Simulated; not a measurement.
Rows from a G0W0 calculation on GaS/GaS (GaSe type bilayer) (G0W0 on PBE, plane waves, PAW; PAW set soft_1; 6×6×1 mesh, 204 empty bands, screening to 30 eV, PAW set soft_1 files), in eV. Spin-orbit coupling is left out.

```tsv
row	k	band	start	Σx	Σc at the solution	Vxc
A	(0.000, -0.500, 0.000)	c2	-3.677	-8.554	-3.049	-12.380
B	(0.000, -0.500, 0.000)	v1	-7.423	-16.020	2.125	-13.513
C	(0.000, -0.500, 0.000)	c1	-3.813	-8.206	-3.069	-11.960
D	(0.000, 0.167, 0.000)	c1	-2.780	-10.479	-3.276	-15.039
E	(0.000, 0.167, 0.000)	c2	-2.633	-10.517	-3.330	-15.182
F	(0.000, 0.167, 0.000)	v1	-6.051	-16.997	1.965	-14.800
```

Question: Work out each quasiparticle level and how far it moved.

The quasiparticle equation reads E = start + Σx + Σc(E) − Vxc.

```tsv
row	E (eV)	shift (eV)
A	-2.900	+0.777
B	-7.805	−0.382
C	-3.128	+0.686
D	-1.497	+1.283
E	-1.299	+1.335
F	-6.283	−0.232
```

The gap over the computed points goes from 2.24 eV to 3.15 eV.

Limits: not at the basis limit; coarse mesh for a sheet; no spin-orbit coupling.

Cost of the run (G0W0, PBE, GaS, 8 atoms, k-mesh 6×6×1, cutoff 420 eV, 204 empty bands, screening cutoff 30 eV, contour deformation): 3.3 min of wall time on 4 threads of Arm Neoverse N1, shared host.

[Paths, hosts, dates, memory and timing lines, banners, echoed tables and standing remarks are left out of the program output.]

[Logs are printed without paths, hosts, clocks, repeated set-up lines and the standing remarks that a program may print on its own settings, such as how far it seeks lower states.]

[Runs of the session that timed out or met a known fault of the program may be left out.]

[Cells called generated may have been cut or substituted from an entry of the Crystallography Open Database or the Materials Project.]

[Hosts, paths, dates, database ids (printed as entryN), source tags and the programs' standing remarks are cut or masked in the printed files.]
